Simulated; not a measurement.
# Simulated STM of 2 layers of PbS on Ag(100), part 3 of 3

Aim: Tersoff-Hamann images and vacuum spectra of 2 layers of PbS on Ag(100).

Plane-wave DFT, PBE-D3(BJ), built-in PAW (the session's first sound run).

So far, work function, upper face (eV): step 2 (relaxation) 3.62; step 3 (images and spectra) 3.59.

## (4) Another functional: hamiltonian.xc = "r2scan"

This step: plane-wave DFT, r2SCAN, built-in PAW; Tersoff-Hamann images, but for the change named below.

The geometry is kept and the functional is r2SCAN; other changes against the main runs: but for the change named below files, cutoff 420 → 500 and no dispersion term, which doesn't act on the electrons.

input.yaml reads:

```yaml
crystal:
  lattice:
    - [4.20021428, 0.0, 0.0]
    - [0.0, 4.20021428, 0.0]
    - [0.0, 0.0, 28.705]
  atoms:
    - { symbol: Ag, position: [0.0, 0.5, 0.2961156593] }
    - { symbol: Ag, position: [0.5, 0.0, 0.2961156593] }
    - { symbol: Ag, position: [0.0, 0.0, 0.3673576032] }
    - { symbol: Ag, position: [0.5, 0.5, 0.3673576032] }
    - { symbol: Ag, position: [0.0, 0.5, 0.4359884398] }
    - { symbol: Ag, position: [0.5, 0.0, 0.4359884398] }
    - { symbol: Ag, position: [0.0, 0.0, 0.5004561935] }
    - { symbol: Ag, position: [0.5, 0.5, 0.5080238236] }
    - { symbol: S, position: [0.5, 0.5, 0.6025080051] }
    - { symbol: Pb, position: [0.0, 0.0, 0.6000450004] }
    - { symbol: S, position: [0.0, 0.0, 0.6957966885] }
    - { symbol: Pb, position: [0.5, 0.5, 0.6987527625] }
kpoints:
  mp_grid: { grid: [14, 14, 1] }
hamiltonian:
  xc: r2scan
scf:
  occupations: { method: fermi_dirac, width: 0.05 }
  convergence: { dr2_threshold: 1.0e-09 }
  n_extra_bands: 25
efield:
  axis: 3
  dipole_correction: true
  ramp_position: 0.97
  ramp_width: 0.06
output:
  band_densities: [{ e_range: [-0.4, 0] }, { e_range: [0, 0.4] }]
  write_potential: true
  write_density: true
  volumetric_format: npy
```

Command:

```console
> dft run input.yaml --threads 4 --pin off --max-ram 12288MiB --backend cpu --events-out ev --progress --plain --runs-dir out
```

Numbers of over 12 decimals in the logs are rounded to 6 here.

Output:

```text
[...]
Crystal: 12 atoms, lattice volume = 506.408 Å³
Basis set: ecut = 500 eV, 12913 PW (Γ), exchange–correlation on 128×128×864 points (64 copies of the dense FFT grid, shifted against one another)
Bands: 121, of which v1, the nominal top of the filled ones, is band 96 counted from 1 (95 counted from 0)
Symmetry: 8 space group operations
[...]
k-points: 36 of 196
[...]
SCF iter   1: F=—  HF=-86485.547707 eV  |F-HF|=—  |Δ(HF+E_count)|=         —  Δρ=6.43e-3  dr2=2.55e-1  dr2_τ=1.30e-2  ethr=1.77e-3  p=0.055 e·Å  D=1.97e-2 V/Å  ΔV_dip=-0.57 eV  dr2_dipole=2.08e-6  V_vac-E_F(+/−)=3.60/4.17 eV  ⟨swp⟩=6.2  Hψ=17862  notcnv=0  defer=383
[...]
SCF iter  13: F=-86485.538108 eV  HF=-86485.538108 eV  |F-HF|=8.59e-10  |Δ(HF+E_count)|=  5.38e-10  Δρ=6.78e-8  dr2=3.06e-10  dr2_τ=9.88e-13  ethr=1.00e-12  p=0.056 e·Å  D=1.99e-2 V/Å  ΔV_dip=-0.57 eV  dr2_dipole=1.01e-10  V_vac-E_F(+/−)=3.55/4.12 eV  ⟨swp⟩=4.7  Hψ=11105  notcnv=0
SCF 1 converged in 13 iterations: F = -86485.538108 eV  dr2 = 3.06e-10
[...]
SCF converged after 13 iterations
an eigenvalue changed by more than its tolerance at an iteration that met the thresholds in force, so the SCF went on 2 times, its first undamped step at iteration 12: the last check found none over its tolerance
Free energy (F): -86485.538108 eV
[...]
Internal energy: -86485.521406 eV  (E = F + TS)
E sigma→0 (E₀):  -86485.529757 eV
Entropy (-TS):   -0.016702 eV (-1.392 meV/atom)
Fermi energy:    4.487763 eV
Dipole field:    D = 0.019937 V/Å  (p = 0.055794 e·Å, saw-weighted, corrected)
Work function:   Φ+ = 3.5486 eV   Φ− = 4.1209 eV
[...]
--- Band table (eV; the first three rows and the last of 36) ---
  k-point 0: bands = [... 92 lower, 1.5797, 2.1939, 2.8015, 4.6776, 5.9084, 6.7044, 6.7044, 7.5673, ... 21 higher]
  k-point 1: bands = [... 92 lower, 1.6788, 2.2697, 2.8118, 4.7147, 5.9657, 6.3102, 6.8170, 7.5493, ... 21 higher]
  k-point 2: bands = [... 92 lower, 1.9457, 2.4462, 2.8461, 4.8196, 5.4424, 6.1499, 6.9933, 7.1290, ... 21 higher]
  k-point 35: bands = [... 92 lower, 3.6158, 3.8187, 3.8187, 3.8602, 4.5167, 4.5167, 4.6574, 4.6948, ... 21 higher]
--- Band densities, each state counted as filled ---
  window                                       electrons  max residual (eV)  cut levels
  e_range: [-0.4, 0]                            0.897959             1.4e-6           0
  e_range: [0, 0.4]                             1.112245             4.1e-6           0
```

It took 6.9 min on 4 threads of Arm Neoverse N1, shared host; peak memory 4.2 GiB; 27 min of CPU time.

Numbers from this step:

```
energy at zero smearing        : -86485.5298 eV
work function, upper face      : 3.549 eV
work function, lower face      : 4.121 eV
dipole along the normal        : 0.05579 e·Å
decay constant at -0.4 V       : 1.170 Å⁻¹
decay constant at +0.4 V       : 0.9223 Å⁻¹
step between the vacuum levels : -0.5723 eV
```

Tip height over the top atom over a1 and a2. Constant current at the density 9.810e-05 e/Å^3, sample bias -0.4 V.

Values in Å, 16 rows by 16 columns:
```
2.55 2.54 2.51 2.47 2.41 2.36 2.31 2.28 2.27 2.28 2.31 2.36 2.41 2.47 2.51 2.54
2.52 2.51 2.49 2.46 2.42 2.39 2.37 2.36 2.36 2.36 2.37 2.39 2.42 2.46 2.49 2.51
2.47 2.47 2.46 2.44 2.44 2.44 2.45 2.46 2.46 2.46 2.45 2.44 2.44 2.44 2.46 2.47
2.41 2.41 2.42 2.44 2.47 2.50 2.54 2.56 2.57 2.56 2.54 2.50 2.47 2.44 2.42 2.41
2.35 2.36 2.39 2.44 2.50 2.56 2.61 2.64 2.65 2.64 2.61 2.56 2.50 2.44 2.39 2.36
2.29 2.31 2.37 2.45 2.54 2.61 2.67 2.70 2.71 2.70 2.67 2.61 2.54 2.45 2.37 2.31
2.25 2.28 2.36 2.46 2.56 2.64 2.70 2.74 2.75 2.74 2.70 2.64 2.56 2.46 2.36 2.28
2.23 2.27 2.36 2.46 2.57 2.65 2.71 2.75 2.76 2.75 2.71 2.65 2.57 2.46 2.36 2.27
2.25 2.28 2.36 2.46 2.56 2.64 2.70 2.74 2.75 2.74 2.70 2.64 2.56 2.46 2.36 2.28
2.29 2.31 2.37 2.45 2.54 2.61 2.67 2.70 2.71 2.70 2.67 2.61 2.54 2.45 2.37 2.31
2.35 2.36 2.39 2.44 2.50 2.56 2.61 2.64 2.65 2.64 2.61 2.56 2.50 2.44 2.39 2.36
2.41 2.41 2.42 2.44 2.47 2.50 2.54 2.56 2.57 2.56 2.54 2.50 2.47 2.44 2.42 2.41
2.47 2.47 2.46 2.44 2.44 2.44 2.45 2.46 2.46 2.46 2.45 2.44 2.44 2.44 2.46 2.47
2.52 2.51 2.49 2.46 2.42 2.39 2.37 2.36 2.36 2.36 2.37 2.39 2.42 2.46 2.49 2.51
2.55 2.54 2.51 2.47 2.41 2.36 2.31 2.28 2.27 2.28 2.31 2.36 2.41 2.47 2.51 2.54
2.56 2.55 2.52 2.47 2.41 2.35 2.29 2.25 2.23 2.25 2.29 2.35 2.41 2.47 2.52 2.55
```
Columns: a1 from 0 to 0.938; rows upwards: a2 from 0 to 0.938.

Tip height over the top atom over a1 and a2. Constant current at the density 3.108e-04 e/Å^3, sample bias +0.4 V.

Ten even steps from '_' (2.31 Å) to '@' (2.79 Å):
```
______________......____________
________....::::::::::....______
______..::----======----::..____
____..::--==++******++==--::..__
____..--==**####%%####**==--..__
____::--++##%%%%@@%%%%##++--::__
__..::==**##%%@@@@@@%%##**==::..
__..::==**%%@@@@@@@@@@%%**==::..
__..::==**##%%@@@@@@%%##**==::..
____::--++##%%%%@@%%%%##++--::__
____..--==**####%%####**==--..__
____..::--==++******++==--::..__
______..::----======----::..____
________....::::::::::....______
______________......____________
________________________________
```
Columns: a1 from 0 to 0.938; rows upwards: a2 from 0 to 0.938.

The work function comes to 3.55 eV, -0.05 eV from the first level.

## (5) Another functional: hamiltonian.xc = "rpbe"

This step: plane-wave DFT, RPBE, built-in PAW; Tersoff-Hamann images, but for the change named below.

The geometry is kept and the functional is RPBE; other changes against the main runs: but for the change named below files and no dispersion term, which doesn't act on the electrons.

Changes to input.yaml since step 4:

```diff
@@ -21,3 +21,3 @@
 hamiltonian:
-  xc: r2scan
+  xc: rpbe
 scf:
```

Output:

```text
[...]
Crystal: 12 atoms, lattice volume = 506.408 Å³
Basis set: ecut = 420 eV, 9739 PW (Γ)
Bands: 121, of which v1, the nominal top of the filled ones, is band 96 counted from 1 (95 counted from 0)
Symmetry: 8 space group operations
[...]
k-points: 36 of 196
[...]
SCF iter   1: F=—  HF=-86443.463273 eV  |F-HF|=—  |Δ(HF+E_count)|=         —  Δρ=3.29e-3  dr2=1.50e-1  ethr=1.77e-3  p=0.055 e·Å  D=1.97e-2 V/Å  ΔV_dip=-0.57 eV  dr2_dipole=3.88e-3  V_vac-E_F(+/−)=3.42/3.99 eV  ⟨swp⟩=6.2  Hψ=17862  notcnv=0  defer=369
[...]
SCF iter  10: F=-86443.450534 eV  HF=-86443.450534 eV  |F-HF|=2.91e-10  |Δ(HF+E_count)|=   4.25e-9  Δρ=3.59e-7  dr2=5.63e-10  ethr=1.00e-12  p=0.054 e·Å  D=1.93e-2 V/Å  ΔV_dip=-0.56 eV  dr2_dipole=2.51e-12  V_vac-E_F(+/−)=3.43/3.98 eV  ⟨swp⟩=14.9  Hψ=21141  notcnv=0
SCF 1 converged in 10 iterations: F = -86443.450534 eV  dr2 = 5.63e-10
[...]
SCF converged after 10 iterations
Free energy (F): -86443.450534 eV
[...]
Internal energy: -86443.432298 eV  (E = F + TS)
E sigma→0 (E₀):  -86443.441416 eV
Entropy (-TS):   -0.018236 eV (-1.520 meV/atom)
Fermi energy:    4.622472 eV
Dipole field:    D = 0.019340 V/Å  (p = 0.054126 e·Å, saw-weighted, corrected)
Work function:   Φ+ = 3.4275 eV   Φ− = 3.9826 eV
[...]
--- Band table (eV; the first three rows and the last of 36) ---
  k-point 0: bands = [... 92 lower, 1.9929, 2.4529, 3.1272, 4.8102, 5.9574, 6.7107, 6.7107, 7.3750, ... 21 higher]
  k-point 1: bands = [... 92 lower, 2.0799, 2.5351, 3.1354, 4.8452, 6.0143, 6.3371, 6.8228, 7.3907, ... 21 higher]
  k-point 2: bands = [... 92 lower, 2.3178, 2.7317, 3.1534, 4.9441, 5.5129, 6.1944, 7.0227, 7.1329, ... 21 higher]
  k-point 35: bands = [... 92 lower, 3.7945, 3.9899, 3.9899, 4.0307, 4.6199, 4.6199, 4.7611, 4.7926, ... 21 higher]
--- Band densities, each state counted as filled ---
  window                                       electrons  max residual (eV)  cut levels
  e_range: [-0.4, 0]                            0.918367             2.3e-6           0
  e_range: [0, 0.4]                             1.173469             5.6e-5           0
```

The job ended after 2.7 min (4 threads; peak memory 2.9 GiB; 10 min of CPU time).

Numbers from this step:

* energy at zero smearing: -86443.4414 eV
* work function, upper face: 3.427 eV
* work function, lower face: 3.983 eV
* dipole along the normal: 0.05413 e·Å
* decay constant at -0.4 V: 1.118 Å⁻¹
* decay constant at +0.4 V: 0.8631 Å⁻¹
* step between the vacuum levels: -0.5552 eV

Tip height over the top atom over a1 and a2. Constant current at the density 1.165e-04 e/Å^3, sample bias -0.4 V.

Values in Å, 12 rows by 16 columns, each cell a mean:
```
2.54 2.52 2.49 2.44 2.37 2.31 2.26 2.22 2.21 2.23 2.28 2.34 2.40 2.46 2.50 2.53
2.49 2.48 2.46 2.43 2.40 2.38 2.36 2.36 2.36 2.36 2.37 2.38 2.41 2.44 2.47 2.49
2.41 2.41 2.41 2.43 2.45 2.48 2.51 2.53 2.54 2.53 2.50 2.47 2.44 2.42 2.41 2.41
2.32 2.34 2.38 2.44 2.52 2.58 2.63 2.66 2.67 2.65 2.61 2.55 2.48 2.41 2.36 2.33
2.22 2.27 2.36 2.47 2.58 2.66 2.72 2.75 2.76 2.74 2.70 2.62 2.53 2.42 2.32 2.24
2.17 2.24 2.36 2.49 2.60 2.69 2.76 2.79 2.80 2.78 2.73 2.66 2.55 2.43 2.30 2.20
2.19 2.25 2.36 2.49 2.60 2.68 2.75 2.78 2.79 2.77 2.72 2.65 2.55 2.43 2.31 2.21
2.26 2.29 2.37 2.46 2.56 2.63 2.69 2.73 2.73 2.71 2.67 2.60 2.51 2.42 2.33 2.27
2.36 2.37 2.39 2.43 2.49 2.54 2.59 2.61 2.62 2.60 2.57 2.52 2.46 2.41 2.38 2.36
2.45 2.44 2.43 2.42 2.43 2.44 2.46 2.47 2.47 2.47 2.45 2.43 2.42 2.43 2.44 2.45
2.51 2.50 2.47 2.43 2.38 2.34 2.31 2.30 2.29 2.30 2.32 2.36 2.41 2.45 2.49 2.51
2.54 2.53 2.49 2.44 2.37 2.30 2.23 2.19 2.18 2.21 2.26 2.33 2.40 2.47 2.51 2.54
```
Columns: a1 from 0 to 0.967; rows upwards: a2 from 0 to 0.967.

Tip height over the top atom over a1 and a2. Constant current at the density 3.837e-04 e/Å^3, sample bias +0.4 V.

Values in Å, 12 rows by 16 columns, each cell a mean:
```
2.32 2.32 2.30 2.29 2.28 2.28 2.28 2.29 2.29 2.29 2.28 2.28 2.28 2.29 2.31 2.32
2.30 2.30 2.31 2.32 2.34 2.37 2.41 2.43 2.44 2.42 2.39 2.36 2.33 2.31 2.30 2.30
2.27 2.29 2.32 2.38 2.45 2.51 2.56 2.59 2.60 2.58 2.54 2.48 2.41 2.35 2.30 2.28
2.25 2.29 2.36 2.45 2.55 2.62 2.68 2.71 2.72 2.70 2.66 2.59 2.50 2.41 2.32 2.27
2.25 2.30 2.41 2.52 2.63 2.71 2.77 2.80 2.81 2.79 2.74 2.67 2.58 2.47 2.36 2.27
2.25 2.32 2.43 2.55 2.66 2.74 2.80 2.83 2.84 2.82 2.78 2.71 2.61 2.50 2.38 2.28
2.25 2.31 2.43 2.55 2.65 2.73 2.79 2.82 2.83 2.81 2.77 2.70 2.60 2.49 2.37 2.27
2.25 2.30 2.39 2.50 2.60 2.68 2.74 2.77 2.78 2.76 2.72 2.65 2.56 2.45 2.34 2.27
2.26 2.29 2.34 2.42 2.51 2.58 2.64 2.67 2.68 2.66 2.61 2.55 2.47 2.38 2.31 2.27
2.28 2.29 2.31 2.35 2.40 2.46 2.50 2.53 2.54 2.52 2.48 2.43 2.38 2.33 2.30 2.29
2.31 2.31 2.30 2.30 2.31 2.33 2.35 2.37 2.37 2.36 2.34 2.32 2.30 2.30 2.31 2.31
2.33 2.32 2.30 2.28 2.27 2.26 2.26 2.26 2.26 2.26 2.26 2.26 2.27 2.29 2.31 2.33
```
Columns: a1 from 0 to 0.967; rows upwards: a2 from 0 to 0.967.

The work function comes to 3.43 eV, -0.17 eV from the first level.

## (6) A changed input

This step: plane-wave DFT, PBE-D3(BJ), built-in PAW; Tersoff-Hamann images.

A run with a changed input: it repeats the earlier run that gave the images with kpoints.mp_grid.grid from [14, 14, 1] to [4, 4, 1]; its output block differs too.

Changes to input.yaml since step 5:

```diff
@@ -19,5 +19,6 @@
 kpoints:
-  mp_grid: { grid: [14, 14, 1] }
+  mp_grid: { grid: [4, 4, 1] }
 hamiltonian:
-  xc: rpbe
+  xc: pbe
+  dispersion: d3bj
 scf:
```

Output:

```text
[...]
Crystal: 12 atoms, lattice volume = 506.408 Å³
Basis set: ecut = 420 eV, 9739 PW (Γ)
Bands: 121, of which v1, the nominal top of the filled ones, is band 96 counted from 1 (95 counted from 0)
Symmetry: 8 space group operations
[...]
k-points: 6 of 16
[...]
SCF iter   1: F=—  HF=-86346.679308 eV  |F-HF|=—  |Δ(HF+E_count)|=         —  Δρ=1.37e-3  dr2=9.92e-2  ethr=1.77e-3  p=0.055 e·Å  D=1.97e-2 V/Å  ΔV_dip=-0.57 eV  dr2_dipole=4.82e-4  V_vac-E_F(+/−)=3.37/3.93 eV  ⟨swp⟩=7.2  Hψ=3158  notcnv=0  defer=52
[...]
SCF iter  11: F=-86346.682646 eV  HF=-86346.682646 eV  |F-HF|=3.64e-10  |Δ(HF+E_count)|=  5.09e-10  Δρ=1.77e-7  dr2=2.22e-10  ethr=1.00e-12  p=0.064 e·Å  D=2.27e-2 V/Å  ΔV_dip=-0.65 eV  dr2_dipole=2.68e-11  V_vac-E_F(+/−)=3.34/3.99 eV  ⟨swp⟩=14.5  Hψ=3236  notcnv=0
SCF 1 converged in 11 iterations: F = -86346.682646 eV  dr2 = 2.22e-10
[...]
SCF converged after 11 iterations
Free energy (F): -86346.682646 eV
[...]
Internal energy: -86346.651358 eV  (E = F + TS)
E sigma→0 (E₀):  -86346.667002 eV
Entropy (-TS):   -0.031289 eV (-2.607 meV/atom)
Fermi energy:    4.673685 eV
Dipole field:    D = 0.022726 V/Å  (p = 0.063600 e·Å, saw-weighted, corrected)
Work function:   Φ+ = 3.3384 eV   Φ− = 3.9907 eV
[...]
--- Band table (eV; the first three rows and the last of 6) ---
  k-point 0: bands = [... 92 lower, 1.8601, 2.2756, 2.9699, 4.6392, 5.7964, 6.5405, 6.5405, 7.3031, ... 21 higher]
  k-point 1: bands = [... 92 lower, 2.6262, 2.7695, 3.2042, 3.9430, 5.0523, 5.5494, 6.3612, 6.5299, ... 21 higher]
  k-point 2: bands = [... 92 lower, 2.7470, 2.9669, 3.3121, 3.3270, 4.7307, 4.7778, 5.2334, 5.4715, ... 21 higher]
  k-point 5: bands = [... 92 lower, 3.6351, 3.8273, 3.8273, 3.8730, 4.4794, 4.4794, 4.6147, 4.6402, ... 21 higher]
--- Band densities, each state counted as filled ---
  window                                       electrons  max residual (eV)  cut levels
  e_range: [-0.4, 0]                            0.625000             3.1e-6           0
  e_range: [0, 0.4]                             2.500000             1.8e-5           0
```

It took 23 s on 4 threads; peak memory 1.4 GiB.

| quantity | this run | earlier run | difference |
| --- | --- | --- | --- |
| work function, upper face (eV) | 3.338 | 3.594 | -0.26 |
| work function, lower face (eV) | 3.991 | 4.187 | -0.20 |
| dipole along the normal (e·Å) | 0.06360 | 0.05780 | 0.0058 |
| decay constant at -0.4 V (Å⁻¹) | 0.8522 | 1.145 | -0.29 |
| decay constant at +0.4 V (Å⁻¹) | 0.8969 | 0.8982 | -0.0013 |
| corrugation at +0.4 V, setpoint from 2.5 Å (Å) | 0.4492 | 0.5544 | -0.11 |

What moves beyond 0.01 in its unit (for the dipole 0.5 % and 5e-5 e·Å, for corrugations under 0.1 Å a tenth of their size): decay constant at -0.4 V (-0.293 Å⁻¹), work function, upper face (-0.256 eV), dipole along the normal (+0.0058 e·Å), work function, lower face (-0.196 eV) and corrugation at +0.4 V, setpoint from 2.5 Å (-0.105 Å).

The change shows in the results, which are not taken further.

## (7) What came out

- work function: 3.59 eV
- filled states, sample bias -0.05 V, setpoint the mean density at 2.5 Å: corrugation 0.88 Å, highest over Pb
- filled states, sample bias -0.05 V, setpoint the mean density at 4 Å: corrugation 0.34 Å, highest over Pb
- filled states, sample bias -0.4 V, setpoint the mean density at 2.5 Å: corrugation 0.60 Å, highest over Pb
- filled states, sample bias -0.4 V, setpoint the mean density at 4 Å: corrugation 0.23 Å, highest over Pb
- filled states, sample bias -1.2 V, setpoint the mean density at 2.5 Å: corrugation 0.65 Å, highest over Pb
- filled states, sample bias -1.2 V, setpoint the mean density at 4 Å: corrugation 0.23 Å, highest over Pb
- empty states, sample bias +0.05 V, setpoint the mean density at 4 Å: corrugation 0.40 Å, highest over S
- empty states, sample bias +0.4 V, setpoint the mean density at 2.5 Å: corrugation 0.55 Å, highest over Pb
- empty states, sample bias +0.4 V, setpoint the mean density at 4 Å: corrugation 0.21 Å, highest over Pb
- empty states, sample bias +1.2 V, setpoint the mean density at 2.5 Å: corrugation 0.59 Å, highest over Pb
- empty states, sample bias +1.2 V, setpoint the mean density at 4 Å: corrugation 0.25 Å, highest over Pb

In words: The bright spots lie over Pb in the filled states and over S or, by bias and height, over Pb in the empty states, with corrugations from 0.21 to 0.88 Å. Between 3 and 5 Å the density falls as exp(−2κz) with κ from 0.90 to 1.20 Å⁻¹, so the current drops by a factor of 6.0 to 11 per ångström. Windows of 0.1 eV or less hold few states of the mesh, so their images are sensitive to sampling. The Tersoff-Hamann model takes an s-wave tip and leaves out forces between tip and sample. Images nearer than 3 Å are at the edge of what it can describe. The metal is strained in the plane to fit the layer, and one registry was run. Spin-orbit coupling is left out, which matters for the bands of elements this heavy.

[Logs are printed without paths, hosts, clocks, repeated set-up lines and the standing remarks that a program may print on its own settings, such as how far it seeks lower states.]

[Hosts, paths, dates, database ids (printed as entryN), source tags and the programs' standing remarks are cut or masked in the printed files.]
